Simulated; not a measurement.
# Simulated STM of Al(111)-(√3×√3)R30°-Gd surface alloy, part 2 of 2

What would an STM show on Al(111)-(√3×√3)R30°-Gd surface alloy at several biases?

Plane-wave DFT, PBE-D3(BJ), built-in PAW (the session's first sound run).

So far, work function, upper face (eV): step 2 (relaxing the slab) 2.63.

## Step 3: Images and spectra (continued)

Band density in the ca plane at fractional y = 0.667, with atoms of Al and Gd within 0.2 Å of it.

Values in Å⁻³, 7 rows by 16 columns, each cell a mean:
```
0.01 0.01 0.01 0.01 0.01 0.01 0.01 0.01 0.02 0.01 0.00 0.00 0.00 0.00 0.00 0.00
0.02 0.01 0.01 0.01 0.01 0.01 0.01 0.02 0.06 0.01 0.00 0.00 0.00 0.00 0.00 0.00
0.02 0.01 0.01 0.01 0.01 0.01 0.01 0.02 0.10 0.02 0.00 0.00 0.00 0.00 0.00 0.00
0.02 0.01 0.01 0.01 0.01 0.01 0.01 0.02 0.02 0.01 0.00 0.00 0.00 0.00 0.00 0.00
0.01 0.01 0.01 0.01 0.01 0.00 0.01 0.01 0.01 0.01 0.00 0.00 0.00 0.00 0.00 0.00
0.01 0.01 0.01 0.01 0.01 0.01 0.01 0.01 0.01 0.01 0.00 0.00 0.00 0.00 0.00 0.00
0.01 0.01 0.01 0.00 0.01 0.01 0.01 0.01 0.01 0.01 0.00 0.00 0.00 0.00 0.00 0.00
```
Columns run along c (16.0 Å, from fractional 0.30 to 0.93 of the cell), rows up along a (5.0 Å). Atoms in or near the plane, at fractional coordinates: Al at (0.33, 0.67), Al at (0.42, 0.00), Al at (0.51, 0.34), Gd at (0.63, 0.67).

By hand: a state at energy E under a flat barrier decays with κ = 0.512 √(barrier in eV) Å⁻¹. For the window at +0.05 V the mean barrier is 2.62 − (+0.03) = 2.60 eV, so κ = 0.83 Å⁻¹ for states at the zone centre; the fit gives 0.79 Å⁻¹. It is smaller, as where the barrier has not reached its full height so near the surface.

Over the biases and setpoints the corrugation runs from 0.0047 to 0.84 Å.

## Step 4: Varying the input

A run with a changed input: it repeats the earlier run that gave the images with kpoints.mp_grid.grid from [18, 18, 1] to [4, 4, 1]; its output block differs too.

File input.yaml:

```yaml
crystal:
  lattice:
    - [4.9602167291, 0.0, 0.0]
    - [2.4801083646, 4.2956736957, 0.0]
    - [0.0, 0.0, 25.5148057707]
  atoms:
    - { symbol: Al, position: [0.0, 0.0, 0.3331399062] }
    - { symbol: Al, position: [0.3333333333, 0.3333333333, 0.3331399062] }
    - { symbol: Al, position: [0.6666666667, 0.6666666667, 0.3331399062] }
    - { symbol: Al, position: [1.7e-09, 0.6666666667, 0.4247835037] }
    - { symbol: Al, position: [0.3333333317, 1.7e-09, 0.4247835037] }
    - { symbol: Al, position: [0.6666666667, 0.3333333317, 0.4247835037] }
    - { symbol: Al, position: [-0.0095043811, 0.3428377144, 0.5126417004] }
    - { symbol: Al, position: [0.3428377144, 0.6666666667, 0.5126417004] }
    - { symbol: Al, position: [0.6666666667, -0.0095043811, 0.5126417004] }
    - { symbol: Al, position: [0.0, 0.0, 0.5968354366] }
    - { symbol: Al, position: [0.3333333333, 0.3333333333, 0.5968354366] }
    - { symbol: Gd, position: [0.6666666667, 0.6666666667, 0.6264551697], spin: 7.0 }
magnetization:
  spin_polarized: true
kpoints:
  mp_grid: { grid: [4, 4, 1] }
hamiltonian:
  xc: pbe
  dispersion: d3bj
scf:
  occupations: { method: fermi_dirac, width: 0.05 }
  convergence: { dr2_threshold: 1.0e-09 }
  n_extra_bands: 25
efield:
  axis: 3
  dipole_correction: true
  ramp_position: 0.97
  ramp_width: 0.06
output:
  band_densities: [{ e_range: [-0.4, 0] }, { e_range: [0, 0.4] }]
  write_potential: true
  write_density: true
  volumetric_format: npy
```

Launch:

```sh
dft run input.yaml --threads 4 --pin off --max-ram 6144MiB --backend cpu --events-out ev --progress --plain --runs-dir out
```

Elapsed: 8.6 s, on 4 threads of Intel Xeon Platinum 8488C (Sapphire Rapids), shared host; peak memory 1.1 GiB; 30 s of CPU time.

| quantity | this run | earlier run | difference |
| --- | --- | --- | --- |
| work function, upper face (eV) | 2.597 | 2.621 | -0.024 |
| work function, lower face (eV) | 3.904 | 3.930 | -0.027 |
| dipole along the normal (e·Å) | 0.1539 | 0.1542 | -2.6e-4 |
| total moment (μB) | 7.634 | 7.313 | 0.32 |
| decay constant at -0.4 V (Å⁻¹) | 0.8134 | 0.7920 | 0.021 |
| corrugation at -0.4 V, setpoint from 2.5 Å (Å) | 0.1062 | 0.07801 | 0.028 |
| corrugation at -0.4 V, setpoint from 2.5 Å, polarised tip (Å) | 0.1200 | 0.06191 | 0.058 |
| decay constant at +0.4 V (Å⁻¹) | 0.7905 | 0.8207 | -0.030 |
| corrugation at +0.4 V, setpoint from 2.5 Å (Å) | 0.6437 | 0.4729 | 0.17 |

What moves beyond 0.01 in its unit (for the dipole 0.5 % and 5e-5 e·Å, for corrugations under 0.1 Å a tenth of their size): corrugation at +0.4 V, setpoint from 2.5 Å (+0.171 Å), total moment (+0.321 μB), corrugation at -0.4 V, setpoint from 2.5 Å, polarised tip (+0.0581 Å), corrugation at -0.4 V, setpoint from 2.5 Å (+0.0281 Å) and decay constant at +0.4 V (-0.0302 Å⁻¹), among others.

The change shows in the results, which are not taken further.

## Step 5: Varying the input

An input spoilt on purpose, to show how the run answers: it repeats the earlier run that gave the images with basis.ecutrho_ratio to 0, and scf.max_iter set to 60; its output block differs too.

Changes to input.yaml since step 4:

```diff
@@ -21,3 +21,3 @@
 kpoints:
-  mp_grid: { grid: [4, 4, 1] }
+  mp_grid: { grid: [18, 18, 1] }
 hamiltonian:
@@ -29,2 +29,3 @@
   n_extra_bands: 25
+  max_iter: 60
 efield:
@@ -39 +40,3 @@
   volumetric_format: npy
+basis:
+  ecutrho_ratio: 0
```

Run time: 0.06 s. Hardware: 4 threads; peak memory 0.1 GiB.

The input was rejected at the start.

The program's message: “Error: invalid value for `basis.ecutrho_ratio`: must be in [1, 1024]; got 0”

The fault put into the input: a density cutoff under four times the waves'.

## Step 6: Outcome

- work function: 2.62 eV
- filled states, sample bias -0.05 V, setpoint the mean density at 2.5 Å: corrugation 0.84 Å, highest over Al
- filled states, sample bias -0.05 V, setpoint the mean density at 4 Å: corrugation 0.24 Å, highest over Al
- filled states, sample bias -0.4 V, setpoint the mean density at 2.5 Å: corrugation 0.078 Å, highest 1.4 Å off the nearest upper atom (Gd)
- filled states, sample bias -0.4 V, setpoint the mean density at 4 Å: corrugation 0.018 Å, highest 1.3 Å off the nearest upper atom (Al)
- filled states, sample bias -1.2 V, setpoint the mean density at 2.5 Å: corrugation 0.060 Å, highest 1.1 Å off the nearest upper atom (Gd)
- filled states, sample bias -1.2 V, setpoint the mean density at 4 Å: corrugation 0.0047 Å, too flat to name a site
- empty states, sample bias +0.05 V, setpoint the mean density at 2.5 Å: corrugation 0.15 Å, highest 1.6 Å off the nearest upper atom (Gd)
- empty states, sample bias +0.05 V, setpoint the mean density at 4 Å: corrugation 0.064 Å, highest over Al
- empty states, sample bias +0.4 V, setpoint the mean density at 2.5 Å: corrugation 0.47 Å, highest over Al
- empty states, sample bias +0.4 V, setpoint the mean density at 4 Å: corrugation 0.30 Å, highest over Al
- empty states, sample bias +1.2 V, setpoint the mean density at 2.5 Å: corrugation 0.62 Å, highest over Gd
- empty states, sample bias +1.2 V, setpoint the mean density at 4 Å: corrugation 0.21 Å, highest over Gd

**Reading.** The bright spots lie over Al or, by bias and height, over a site between the upper atoms in the filled states and over a site between the upper atoms or, by bias and height, over Al or, by bias and height, over Gd in the empty states, with corrugations from 0.0047 to 0.84 Å. Between 3 and 5 Å the density falls as exp(−2κz) with κ from 0.64 to 0.83 Å⁻¹, so the current drops by a factor of 3.6 to 5.2 per ångström. A spin-polarised tip changes the corrugation; over all biases run the largest change is from 0.62 to 0.70 Å. Windows of 0.1 eV or less hold few states of the mesh, so their images are sensitive to sampling. The Tersoff-Hamann model takes an s-wave tip and leaves out forces between tip and sample. Images nearer than 3 Å are at the edge of what it can describe. The in-plane cell was held at the value typed in, not relaxed. The magnetic order is the one reached from the typed start; other orders were not compared. Spin-orbit coupling is left out, which matters for the bands of elements this heavy.

[Logs are printed without paths, hosts, clocks, repeated set-up lines and the standing remarks that a program may print on its own settings, such as how far it seeks lower states.]

[Hosts, paths, dates, database ids (printed as entryN), source tags and the programs' standing remarks are cut or masked in the printed files.]
